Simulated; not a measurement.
## Ba on Mo(100): change of the work function: the clean slab

Plane-wave DFT, PBE, built-in PAW.

File input.yaml:

```yaml
crystal:
  lattice:
    - [3.15, 0.0, 0.0]
    - [0.0, 3.15, 0.0]
    - [0.0, 0.0, 22.725]
  atoms:
    - { symbol: Mo, position: [0.5, 0.5, 0.396039604] }
    - { symbol: Mo, position: [0.0, 0.0, 0.4653465347] }
    - { symbol: Mo, position: [0.5, 0.5, 0.5346534653] }
    - { symbol: Mo, position: [0.0, 0.0, 0.603960396] }
kpoints:
  mp_grid: { grid: [12, 12, 1] }
hamiltonian:
  xc: pbe
scf:
  occupations: { method: fermi_dirac, width: 0.1 }
  convergence: { dr2_threshold: 1.0e-08 }
efield:
  axis: 3
  dipole_correction: true
  ramp_position: 0.97
  ramp_width: 0.06
relax:
  f_tol: 0.02
  max_steps: 60
  constraints: [{ sites: [0, 1] }]
output:
  write_potential: true
  write_density: true
  volumetric_format: npy
```

Run with:

```console
$ dft run input.yaml --threads 4 --pin off --max-ram 16384MiB --backend cpu --events-out ev --progress --plain --runs-dir out
```

**Question.** What does this run give for the work function upper face, work function lower face and electron's electrostatic potential energy less the Fermi level against z?

In the vacuum the potential turns flat, and its height over the Fermi level, 3.86 eV, is the work function of the face beside that plateau.

Forces are held to the 8 operations that the run works with; a distortion that breaks them can't arise in this run.

Relaxation path:

```csv
step,energy less that of the first step (eV),largest force component (eV/Å)
1,0.0000,1.5631
2,-0.0998,1.2124
3,-0.1634,0.0307
4,-0.1635,0.0155
```

The atoms that moved most (Å):

```csv
atom,dx,dy,dz,length
Mo4,0.000,0.000,-0.126,0.126
Mo3,0.000,0.000,0.067,0.067
```

Final coordinates:

```cif
data_structure
_symmetry_space_group_name_H-M 'P 1'
_symmetry_Int_Tables_number 1
_cell_length_a 3.1500
_cell_length_b 3.1500
_cell_length_c 22.7250
_cell_angle_alpha 90.000
_cell_angle_beta 90.000
_cell_angle_gamma 90.000
_cell_volume 225.49
loop_
_atom_site_label
_atom_site_type_symbol
_atom_site_fract_x
_atom_site_fract_y
_atom_site_fract_z
_atom_site_occupancy
Mo1 Mo 0.50000 0.50000 0.39604 1
Mo2 Mo 0.00000 0.00000 0.46535 1
Mo3 Mo 0.50000 0.50000 0.53760 1
Mo4 Mo 0.00000 0.00000 0.59841 1
```

This step gave:

```yaml
work_function_upper_face: 3.830 eV
work_function_lower_face: 3.861 eV
dipole_along_the_normal: 0.001665 e·Å
step_between_the_vacuum_levels: -0.03036 eV
```

Running mean over 1.575 Å of the planar mean; the ramp of the sawtooth is left out. Electron's electrostatic potential energy less the Fermi level against z:

```csv
z (Å),electron's electrostatic potential energy less the Fermi level (eV)
3.0,3.86
3.5,3.86
4.0,3.86
4.5,3.86
5.0,3.85
5.5,3.83
6.0,3.78
6.5,3.62
7.0,3.14
7.5,1.63
8.0,-2.54
8.5,-8.12
9.0,-11.4
9.5,-12.1
10.0,-12.3
10.5,-12.3
11.0,-12.1
11.5,-12.0
12.0,-12.7
12.5,-14.0
13.0,-14.4
13.5,-12.9
14.0,-9.24
14.5,-3.63
15.0,1.07
15.5,2.98
16.0,3.54
16.5,3.73
17.0,3.80
17.5,3.82
18.0,3.83
18.5,3.83
19.0,3.83
19.5,3.83
```

Wall times in the study that this comes from, which may hold more runs than are used here (PBE, cutoff 420 eV), all on 4 threads of Arm Neoverse V1, shared host:

| run | formula | atoms | k-mesh | wall time |
| --- | --- | --- | --- | --- |
| relaxation of atoms | Mo | 4 | 12×12×1 | 21 s |
| relaxation of atoms | BaMo36 | 37 | 4×4×1 | 36 min |
| relaxation of atoms and DOS | BaMo16 | 17 | 6×6×1 | 6.1 min |
| relaxation of atoms and DOS | BaMo8 | 18 | 6×6×1 | 6.7 min |

[Logs are printed without paths, hosts, clocks, repeated set-up lines and the standing remarks that a program may print on its own settings, such as how far it seeks lower states.]

[Hosts, paths, dates, database ids (printed as entryN), source tags and the programs' standing remarks are cut or masked in the printed files.]

[Maps of the electrostatic potential energy from the program leave out the sawtooth potential of an applied field or a dipole correction, so their vacuum need not be flat; planar profiles and work functions include it.]
